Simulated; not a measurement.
# I(V) of Ag(111) / 4.0 Å vacuum / Pt(111)

How does Ag(111) / 4.0 Å vacuum / Pt(111) conduct as the bias rises, and where does the voltage fall?

Program: an electronic-structure code. Level of theory: plane-wave DFT, PBE, PAW files; density and current solved under bias between two reservoirs (Landauer), atoms on ideal sites. Results are calculated unless marked as measured.

## (1) Set-up

The cell holds 23 atoms: 11 Ag and 12 Pt. Cell: a = 2.889 Å, b = 2.889 Å, c = 64.535 Å, α = 90.0°, β = 90.0°, γ = 120.0°. It derives from Ag and Pt. Regions: left lead, 11 atoms (11 Ag); right lead, 12 atoms (12 Pt). Vacuum lies along c.

## (2) Under bias

The density is solved on a 8×8 mesh with one point along the slab's normal, since vacuum closes the cell; the transmission takes a finer 16×16 mesh, because tunnelling weighs small parts of the zone. The current is taken at 300 K, and the energy step of 0.036 eV resolves that Fermi function; the density is filled with the wider smearing of 0.1 eV, which the coarser mesh needs. The outer part of each lead acts as a reservoir. Both signs of the bias are run because the two electrodes differ.

File input.yaml:

```yaml
crystal:
  lattice:
    - [2.8893797293, 0.0, 0.0]
    - [-1.4446898646, 2.5022762467, 0.0]
    - [0.0, 0.0, 64.5346307183]
  atoms:
    - { symbol: Ag, position: [0.0, 0.0, 0.1084688937] }
    - { symbol: Ag, position: [0.3333333333, 0.6666666667, 0.1450255245] }
    - { symbol: Ag, position: [0.6666666667, 0.3333333333, 0.1815821553] }
    - { symbol: Ag, position: [0.0, 0.0, 0.2181387862] }
    - { symbol: Ag, position: [0.3333333333, 0.6666666667, 0.254695417] }
    - { symbol: Ag, position: [0.6666666667, 0.3333333333, 0.2912520478] }
    - { symbol: Ag, position: [0.0, 0.0, 0.3278086786] }
    - { symbol: Ag, position: [0.3333333333, 0.6666666667, 0.3643653094] }
    - { symbol: Ag, position: [0.6666666667, 0.3333333333, 0.4009219402] }
    - { symbol: Ag, position: [0.0, 0.0, 0.437478571] }
    - { symbol: Ag, position: [0.3333333333, 0.6666666667, 0.4740352019] }
    - { symbol: Pt, position: [0.0, 0.0, 0.5360174268] }
    - { symbol: Pt, position: [0.3333333333, 0.6666666667, 0.5683368522] }
    - { symbol: Pt, position: [0.6666666667, 0.3333333333, 0.6006562776] }
    - { symbol: Pt, position: [0.0, 0.0, 0.6329757031] }
    - { symbol: Pt, position: [0.3333333333, 0.6666666667, 0.6652951285] }
    - { symbol: Pt, position: [0.6666666667, 0.3333333333, 0.6976145539] }
    - { symbol: Pt, position: [0.0, 0.0, 0.7299339793] }
    - { symbol: Pt, position: [0.3333333333, 0.6666666667, 0.7622534047] }
    - { symbol: Pt, position: [0.6666666667, 0.3333333333, 0.7945728301] }
    - { symbol: Pt, position: [0.0, 0.0, 0.8268922555] }
    - { symbol: Pt, position: [0.3333333333, 0.6666666667, 0.8592116809] }
    - { symbol: Pt, position: [0.6666666667, 0.3333333333, 0.8915311063] }
kpoints:
  mp_grid: { grid: [8, 8, 1] }
hamiltonian:
  xc: pbe
scf:
  occupations: { method: fermi_dirac, width: 0.1 }
  max_iter: 80
output:
  current_voltage:
    leads: [[4, 5], [16, 17]]
    bias: [0.3, -0.3, 0.6, -0.6]
    kmesh: [16, 16]
    de: 0.036
    electrode_ends: [10, 11]
  write_potential: true
  write_density: true
  volumetric_format: npy
  elf: true
```

Launch:

```sh
> dft run input.yaml --threads 4 --pin off --max-ram 15360MiB --backend cpu --events-out ev --progress --plain --runs-dir out
```

Numbers of over 12 decimals in the logs are rounded to 6 here.

The program printed:

```text
Engine: dft, aarch64-unknown-linux-gnu
Pseudopotentials: kind: paw
Pseudopotential: Ag, paw, valence charge 19, recommended cutoff 420 eV (normal), Ag.paw
Pseudopotential: Pt, paw, valence charge 18, recommended cutoff 420 eV (normal), Pt.paw
Functional definition: PBE
  parameter kappa = 0.804
  parameter beta = 0.066725
  exchange = pbe_x(kappa = kappa, mu = beta*pi^2/3)
  correlation = pbe_c(beta = beta)
Crystal: 23 atoms, lattice volume = 466.587 Å³
Basis set: ecut = 420 eV, 9107 PW (Γ)
Bands: 255, of which v1, the nominal top of the filled ones, is band 213 counted from 1 (212 counted from 0)
Symmetry: 6 space group operations
Space group: P3m1 (ITA 156), of the structure as read, at distance tolerance 7.8e-5 Å
k-points: 10 of 64 (time reversal used)
Non-local potential: Ag, projectors of the file, l = 0: 3, l = 1: 2, l = 2: 2, l = 3: 1
Non-local potential: Pt, projectors of the file, l = 0: 3, l = 1: 2, l = 2: 2, l = 3: 1
PAW form: soft (Blöchl's): semilocal exchange-correlation on the pseudo side does not see the compensation charge
PAW one-centre angular grid: Ag, 590 points (default); XC on 64 Gauss nodes
PAW one-centre angular grid: Pt, 590 points (default); XC on 64 Gauss nodes
Initial density: superposition of atomic densities (neutral atoms: chi_scale 0, normalization atom), corrected by the library's trained network
Initial wavefunctions: pseudopotential atomic-orbital guess
Functional: x = pbe(κ = 0.804, μ = 0.219515), c = pbe(β = 0.066725)
SCF iter   1: F=—  HF=-233769.534937 eV  |F-HF|=—  |Δ(HF+E_count)|=         —  Δρ=1.56e-2  dr2=1.12e2  ethr=1.77e-3  ⟨swp⟩=6.0  Hψ=9363  notcnv=0  defer=134
preconditioner: auto → LDOS  [metal: Δε(μ)=0.007 eV  Ē_g=9.404 eV  σ=0.100 eV  W_gap=0.02  n_scr=168 (ndim 8)  ℏωp=26.7 eV  f_vac=0.190  D(μ)=21.56/eV (n_scr^D=232)  β→1.0]
SCF iter   2: F=—  HF=-233769.309823 eV  |F-HF|=—  |Δ(HF+E_count)|=   2.25e-1  Δρ=6.45e-3  dr2=1.33e1  ethr=1.77e-3  ⟨swp⟩=1.4  Hψ=2962  notcnv=0  defer=159
SCF iter   3: F=—  HF=-233769.289490 eV  |F-HF|=—  |Δ(HF+E_count)|=   2.03e-2  Δρ=1.24e-3  dr2=2.68e-1  ethr=1.77e-3  ⟨swp⟩=1.4  Hψ=2333  notcnv=0  defer=159
SCF iter   4: F=—  HF=-233769.283055 eV  |F-HF|=—  |Δ(HF+E_count)|=   6.43e-3  Δρ=2.79e-4  dr2=3.91e-3  ethr=6.31e-5  ⟨swp⟩=1.9  Hψ=3335  notcnv=0  defer=177
SCF iter   5: F=—  HF=-233769.283009 eV  |F-HF|=—  |Δ(HF+E_count)|=   4.69e-5  Δρ=1.28e-4  dr2=1.24e-3  ethr=9.19e-7  ⟨swp⟩=1.6  Hψ=2607  notcnv=0  defer=177
SCF iter   6: F=—  HF=-233769.283028 eV  |F-HF|=—  |Δ(HF+E_count)|=   1.91e-5  Δρ=4.70e-5  dr2=7.89e-5  ethr=2.92e-7  ⟨swp⟩=1.2  Hψ=2320  notcnv=0  defer=177
SCF iter   7: F=—  HF=-233769.284029 eV  |F-HF|=—  |Δ(HF+E_count)|=   1.00e-3  Δρ=1.33e-5  dr2=3.32e-6  ethr=1.86e-8  ⟨swp⟩=1.9  Hψ=3220  notcnv=0  defer=177
SCF iter   8: F=—  HF=-233769.284029 eV  |F-HF|=—  |Δ(HF+E_count)|=   2.73e-7  Δρ=5.35e-6  dr2=7.53e-7  ethr=7.81e-10  ⟨swp⟩=2.1  Hψ=3818  notcnv=0  defer=177
SCF iter   9: F=—  HF=-233769.284029 eV  |F-HF|=—  |Δ(HF+E_count)|=   2.59e-8  Δρ=3.31e-6  dr2=1.22e-7  ethr=1.77e-10  ⟨swp⟩=2.0  Hψ=3513  notcnv=0  defer=177
SCF iter  10: F=-233769.284029 eV  HF=-233769.284029 eV  |F-HF|=2.24e-8  |Δ(HF+E_count)|=   8.50e-9  Δρ=1.45e-6  dr2=2.43e-8  ethr=2.35e-11  ⟨swp⟩=13.5  Hψ=9795  notcnv=0
SCF 1 converged in 10 iterations: F = -233769.284029 eV  dr2 = 2.43e-8
  greatest PAW one-centre occupation: 1.000 electrons in one spin orbital (limit 2), on the Ag atom at site 8 (counted from 0), in its partial waves of l = 0
bias +0 V, iteration  1: dr2 1.76e-1 eV, mean Fermi level 14.9676 eV
bias +0 V, iteration  2: dr2 4.03e-3 eV, mean Fermi level 14.9648 eV
bias +0 V, iteration  3: dr2 2.28e-3 eV, mean Fermi level 14.9692 eV
bias +0 V, iteration  4: dr2 2.29e-4 eV, mean Fermi level 14.9689 eV
bias +0 V, iteration  5: dr2 4.46e-5 eV, mean Fermi level 14.9694 eV
bias +0 V, iteration  6: dr2 3.60e-6 eV, mean Fermi level 14.9694 eV
bias +0 V, iteration  7: dr2 5.93e-7 eV, mean Fermi level 14.9694 eV
bias +0 V, iteration  8: dr2 1.09e-7 eV, mean Fermi level 14.9693 eV
bias +0 V, iteration  9: dr2 1.54e-8 eV, mean Fermi level 14.9693 eV
bias +0.3 V, iteration  1: dr2 5.46e1 eV, mean Fermi level 15.0714 eV
bias +0.3 V, iteration  2: dr2 1.27e1 eV, mean Fermi level 15.0191 eV
bias +0.3 V, iteration  3: dr2 1.55e-2 eV, mean Fermi level 14.9745 eV
bias +0.3 V, iteration  4: dr2 9.30e-5 eV, mean Fermi level 14.9760 eV
bias +0.3 V, iteration  5: dr2 1.08e-4 eV, mean Fermi level 14.9760 eV
bias +0.3 V, iteration  6: dr2 1.28e-4 eV, mean Fermi level 14.9763 eV
bias +0.3 V, iteration  7: dr2 9.39e-7 eV, mean Fermi level 14.9761 eV
bias +0.3 V, iteration  8: dr2 2.84e-7 eV, mean Fermi level 14.9760 eV
bias +0.3 V, iteration  9: dr2 7.80e-8 eV, mean Fermi level 14.9760 eV
bias -0.3 V, iteration  1: dr2 1.49e-2 eV, mean Fermi level 14.9652 eV
bias -0.3 V, iteration  2: dr2 2.61e-3 eV, mean Fermi level 14.9639 eV
bias -0.3 V, iteration  3: dr2 2.32e-4 eV, mean Fermi level 14.9653 eV
bias -0.3 V, iteration  4: dr2 1.77e-5 eV, mean Fermi level 14.9651 eV
bias -0.3 V, iteration  5: dr2 1.09e-5 eV, mean Fermi level 14.9649 eV
bias -0.3 V, iteration  6: dr2 7.30e-7 eV, mean Fermi level 14.9650 eV
[...]
bias -0.6 V, iteration  2: dr2 4.11e-2 eV, mean Fermi level 14.9595 eV
bias -0.6 V, iteration  3: dr2 2.38e-3 eV, mean Fermi level 14.9611 eV
bias -0.6 V, iteration  4: dr2 1.08e-4 eV, mean Fermi level 14.9604 eV
bias -0.6 V, iteration  5: dr2 5.37e-5 eV, mean Fermi level 14.9604 eV
bias -0.6 V, iteration  6: dr2 4.20e-6 eV, mean Fermi level 14.9604 eV
bias -0.6 V, iteration  7: dr2 1.89e-6 eV, mean Fermi level 14.9604 eV
bias -0.6 V, iteration  8: dr2 1.63e-7 eV, mean Fermi level 14.9604 eV
bias -0.6 V, iteration  9: dr2 1.55e-8 eV, mean Fermi level 14.9604 eV
transmission: 102 of 1020 steps passed
transmission: 204 of 1020 steps passed
[...]
transmission: 1020 of 1020 steps passed
WARN: The output density's exchange-correlation potential varies sharply where the density is thin. Do not read a vacuum level from v_tot or v_xc, or from such a field of the output density. On a cell that repeats whose density bears no net charge and no dipole along the vacuum's axis use v_es (v_loc + v_h of the components); under efield.dipole_correction with no amplitude use v_es + v_field, which holds any externa [...]
SCF converged after 10 iterations
Free energy (F): -233769.284029 eV
Harris-Foulkes:  -233769.284029 eV  (|F-HF|=2.24e-8)
Internal energy: -233768.547261 eV  (E = F + TS)
E sigma→0 (E₀):  -233768.915645 eV
Entropy (-TS):   -0.736768 eV (-32.033 meV/atom)
Fermi energy:    14.961588 eV
--- Per-component energies (eV) ---
  E_band       = -6389.580508
  E_kinetic    = 13463.047194
  E_local      = -760040.241307  (includes V_loc(G=0)·N_el)
  E_nonlocal   = 3279.600722
  E_hartree    = 375560.336778
  E_xc         = -5177.584456
  E_vxc        = -6221.429327  (∫ρ·V_xc dr)
  E_paw        = -156371.750567  (= ΣΔE_a)
  E_vpaw       = -7991.195375  (= ΣTr[D̂ρ^β])
  E_aug_tail   = 0.005922  (compensation charges beyond the density's cutoff)
  E_ewald      = 295518.038454
  E_smearing   = -0.736768  (= −TS)
  E_closure    = -0.000000  (closes the sum)
  Σ components = -233769.284029   (vs F -233769.284029, Δ=0.00e0)
--- Band table (eV; the first three rows and the last of 10) ---
  k-point 0: bands = [... 209 lower, 13.5217, 13.5217, 13.5244, 13.5244, 13.6393, 13.6393, 13.6426, 13.9244, ... 38 higher]
  k-point 1: bands = [... 209 lower, 13.5483, 13.5673, 13.6142, 13.6884, 13.7408, 13.7513, 13.7821, 13.9235, ... 38 higher]
  k-point 2: bands = [... 209 lower, 13.7322, 13.9452, 13.9854, 14.1296, 14.2074, 14.2702, 14.2967, 14.5270, ... 38 higher]
  k-point 9: bands = [... 209 lower, 17.2739, 17.3125, 17.4470, 17.6378, 17.8750, 17.9367, 17.9502, 18.1362, ... 38 higher]
--- Current–voltage curve ---
  leads      : [4, 5] from 7.00 to 30.59 and [16, 17] from 34.59 to 57.53 Å, reservoirs outside 22.01 and 42.93
  electrodes : end at 30.59 and 34.59 Å
  density    : 269 bands, filled at a thermal energy of 1.000e-1 eV; current at 300 K
  bias (V)   current (A)   every other point   every other energy   edges, levels   drop (V)   electrons moved   misfit (meV)   iterations
        +0      0.0000e0            0.0000e0             0.0000e0        0.0000e0     +0.000            0.00e0           51.1   9
      +0.3     5.7366e-6           5.9751e-6            5.7338e-6      2.7285e-10     +0.257           4.90e-3           53.6   9
      -0.3    -6.3986e-6          -6.7934e-6           -6.4080e-6       3.4412e-9     -0.251          -4.62e-3           49.0   8
      +0.6     1.0770e-5           1.0841e-5            1.0771e-5      4.1202e-10     +0.531           1.03e-2           54.2   8
      -0.6    -1.2757e-5          -1.3238e-5           -1.2775e-5       1.1311e-8     -0.502          -8.77e-3           48.1   9
  At 0 V the conductance is 1.9997e-5 S, 2.7658e14 S/m².
```

The job ended after 10 min (4 threads of Arm Neoverse V2, shared host; peak memory 3.4 GiB; 37 min of CPU time).

Numbers from this step:

```
free energy                               : -233769.2840 eV
energy at zero smearing                   : -233768.9156 eV
Fermi energy                              : 14.96 eV
conductance at 0 V                        : 2.77e14 S/m²
conductance at 0 V per cell               : 0.2581 G₀
current at 0.3 V                          : 5.74e-6 A
voltage drop at 0.3 V                     : 0.2567 V
current at -0.3 V                         : -6.40e-6 A
voltage drop at -0.3 V                    : -0.2507 V
current at 0.6 V                          : 1.08e-5 A
voltage drop at 0.6 V                     : 0.5314 V
current at -0.6 V                         : -1.28e-5 A
voltage drop at -0.6 V                    : -0.5017 V
cell area                                 : 7.230 Å²
I/V at the lowest positive bias, per cell : 0.2468 G₀
```

Cell area 7.230 Å². Table of current through one cell, I by bias:

```
bias (V)  current through one cell, I (μA)
  -0.600                             -12.8
  -0.300                             -6.40
   0.000                                 0
   0.300                              5.74
   0.600                              10.8
```

Curves for up to five of the biases; the window between the two Fermi levels is ±V/2. The transmission per spin, zone mean by energy, zero at the mean Fermi level; read off at these points:

```
energy (eV)    0 V  0.3 V  -0.3 V  0.6 V  -0.6 V
     -0.576      -      -       -  0.270   0.267
     -0.504      -      -       -  0.261   0.259
     -0.468      -      -       -  0.258   0.268
     -0.396      -  0.271   0.306  0.257   0.286
     -0.360      -  0.266   0.308  0.253   0.317
     -0.288  0.291  0.269   0.245  0.246   0.328
     -0.216  0.282  0.265   0.253  0.241   0.297
     -0.180  0.280  0.260   0.272  0.243   0.256
     -0.108  0.277  0.255   0.282  0.242   0.244
     -0.072  0.271  0.253   0.280  0.242   0.252
      0.000  0.258  0.248   0.282  0.234   0.299
      0.072  0.249  0.239   0.271  0.233   0.284
      0.108  0.249  0.235   0.265  0.229   0.282
      0.180  0.243  0.229   0.254  0.221   0.274
      0.216  0.242  0.227   0.252  0.211   0.277
      0.288  0.232  0.221   0.245  0.201   0.247
      0.360      -  0.216   0.240  0.204   0.242
      0.396      -  0.210   0.233  0.209   0.240
      0.468      -      -       -  0.220   0.233
      0.504      -      -       -  0.224   0.229
      0.576      -      -       -  0.230   0.216
```

Table of open channels of the leads at 0 V, zone mean by energy, zero at the Fermi level:

```
energy (eV)  channels left  channels right
     -0.288          0.832            2.20
     -0.252          0.832            2.30
     -0.216          0.832            2.30
     -0.180          0.832            2.29
     -0.144          0.832            2.29
     -0.108          0.832            2.24
     -0.072          0.832            2.19
     -0.036          0.809            2.14
      0.000          0.809            2.05
      0.036          0.809            2.00
      0.072          0.809            2.00
      0.108          0.809            1.79
      0.144          0.809            1.82
      0.180          0.809            1.68
      0.216          0.809            1.70
      0.252          0.809            1.64
      0.288          0.809            1.62
```

Hartree potential energy less that at 0 V, planar mean against z:

```
z (Å)  0.3 V (eV)  -0.3 V (eV)  0.6 V (eV)  -0.6 V (eV)
  2.5      0.0701      -0.0816       0.145       -0.154
  5.0       0.136       -0.145       0.275       -0.282
  7.5       0.155       -0.154       0.308       -0.307
 10.0       0.153       -0.150       0.303       -0.300
 12.5       0.148       -0.146       0.293       -0.290
 15.0       0.141       -0.140       0.282       -0.278
 17.5       0.127       -0.126       0.260       -0.251
 20.0       0.125       -0.121       0.256       -0.243
 22.5       0.123       -0.118       0.255       -0.239
 25.0       0.118       -0.114       0.246       -0.232
 27.5       0.132       -0.127       0.271       -0.255
 30.0       0.114       -0.107       0.234       -0.212
 32.5     -0.0287       0.0304     -0.0569       0.0591
 35.0      -0.134        0.131      -0.274        0.255
 37.5      -0.132        0.132      -0.271        0.259
 40.0      -0.131        0.131      -0.269        0.259
 42.5      -0.133        0.131      -0.274        0.260
 45.0      -0.139        0.136      -0.284        0.268
 47.5      -0.137        0.139      -0.280        0.277
 50.0      -0.137        0.139      -0.279        0.278
 52.5      -0.141        0.142      -0.284        0.285
 55.0      -0.143        0.145      -0.288        0.290
 57.5      -0.143        0.146      -0.290        0.291
 60.0      -0.119        0.115      -0.237        0.231
 62.5     -0.0533       0.0452      -0.103       0.0951
```

ELF in the ca plane at fractional y = 0.667, with atoms of Ag and Pt within 0.2 Å of it. It is the smooth field of the valence electrons, not physical close to the nuclei.

Values, 5 rows by 16 columns, each cell a mean:
```
0.20 0.33 0.18 0.31 0.22 0.17 0.17 0.09 0.12 0.30 0.36 0.23 0.25 0.29 0.37 0.28
0.18 0.26 0.17 0.25 0.19 0.22 0.26 0.10 0.11 0.28 0.30 0.28 0.33 0.27 0.32 0.26
0.18 0.17 0.17 0.17 0.18 0.45 0.56 0.14 0.09 0.23 0.25 0.45 0.60 0.27 0.22 0.17
0.19 0.18 0.17 0.17 0.18 0.50 0.63 0.15 0.08 0.22 0.24 0.48 0.64 0.27 0.20 0.15
0.17 0.21 0.17 0.21 0.18 0.29 0.36 0.11 0.11 0.26 0.27 0.33 0.43 0.27 0.28 0.24
```
Columns run along c (16.0 Å, from fractional 0.38 to 0.63 of the cell), rows up along a (2.9 Å). Atoms in or near the plane, at fractional coordinates: Ag at (0.47, 0.33), Pt at (0.57, 0.33).

Electrostatic potential energy in the ca plane at fractional y = 0.667, with atoms of Ag and Pt within 0.2 Å of it. With pseudopotentials it is smooth inside the atoms' cores, unlike the true potential.

Ten even steps from '0' (-38 eV) to '9' (20 eV), each cell a mean:
```
98766899866789998999999998745799988998546887
98766899866789999999999998745799989998546887
99877899877899876789999999877888656888777898
99988999998999753358999999988986101589889999
89999999999998631247999999999983000279999999
89999999999998631247999999999983000279999999
99999999998999743358999999999985000489889999
99877899887899876689999999877888645888778898
```
Columns run along c (16.0 Å, from fractional 0.38 to 0.63 of the cell; values clipped at the 3rd and 97th percentile), rows up along a (2.9 Å). Atoms in or near the plane, at fractional coordinates: Ag at (0.47, 0.33), Pt at (0.57, 0.33).

Valence density in the ca plane at fractional y = 0.667, with atoms of Ag and Pt within 0.2 Å of it. It is the smooth field of the valence electrons, not physical close to the nuclei.

Values in e/Å³, 5 rows by 16 columns, each cell a mean:
```
 0  1  0  1  0  0  0  0  0  1  1  0  0  1  1  1
 0  1  0  1  0  1  1  0  0  0  1  1  1  0  1  0
 0  0  0  0  0  4  7  0  0  0  0  3  6  0  0  0
 0  0  0  0  0  6 10  0  0  0  0  4  8  1  0  0
 0  0  0  0  0  1  2  0  0  0  1  1  2  0  1  0
```
Columns run along c (16.0 Å, from fractional 0.38 to 0.63 of the cell), rows up along a (2.9 Å). Atoms in or near the plane, at fractional coordinates: Ag at (0.47, 0.33), Pt at (0.57, 0.33).

The biased cycles converged, and the potential of a lead differs from one period to the next by at most 54 meV, more than the few hundredths of an eV wanted.

By hand: at 0.6 V the transmission averages 0.231 per spin between −V/2 and V/2, so I ≈ G0 T V = 7.748×10⁻⁵ S × 0.231 × 0.6 V = 1.1e-5 A, against 1.1e-5 A from the program's sum.

## (3) Slope of the curve

This step: plane-wave DFT, PBE, PAW files; density and current solved under bias between two reservoirs (Landauer), differences of the sweep.

Table of dI/dV by differences by bias:

```
bias (V)  dI/dV by differences (G0 a cell)
  -0.450                             0.274
  -0.150                             0.275
   0.150                             0.247
   0.450                             0.217
```

Rectification, by row:

```
|V| (V)  I(+V) / |I(-V)|
    0.3           0.8965
    0.6           0.8443
```

## (4) What came out

```yaml
conductance_at_0_v: 2.8e14 S/m²
current_density_at_minus_0p6_v: -1.76e14 A/m²
current_density_at_minus_0p3_v: -8.85e13 A/m²
current_density_at_0p3_v: 7.93e13 A/m²
current_density_at_0p6_v: 1.49e14 A/m²
voltage_drop_at_0p6_v: 0.531 V
```

The junction passes 1.5e14 A/m² at 0.6 V and has a conductance of 2.8e14 S/m² at 0 V. With 0.26 G0 per surface cell the junction lies between tunnelling and contact. 88.6 % of the bias falls between the cuts in the two leads at 0.6 V, the rest at the reservoirs. From 0.3 to 0.6 V in size, I/V changes by a factor of 0.94 on the positive branch (near linear) and 1.00 on the negative one (near linear). At ±0.6 V the current is 1.2 times larger when the upper lead has the higher Fermi level, and the half mesh gives the same sense (1.2). The leads' potential fails to repeat by up to 54 meV, more than the few hundredths of an eV wanted. On every other k-point the current differs by up to 6.2 % (at -0.3 V), a sign, though no proof, that the mesh serves. Spin-orbit coupling is left out, which matters for Pt. Pt(111) is stretched by 4.2 % in plane to fit Ag(111), at its own atomic volume.

[Logs are printed without paths, hosts, clocks, repeated set-up lines and the standing remarks that a program may print on its own settings, such as how far it seeks lower states.]

[Hosts, paths, dates, database ids (printed as entryN), source tags and the programs' standing remarks are cut or masked in the printed files.]
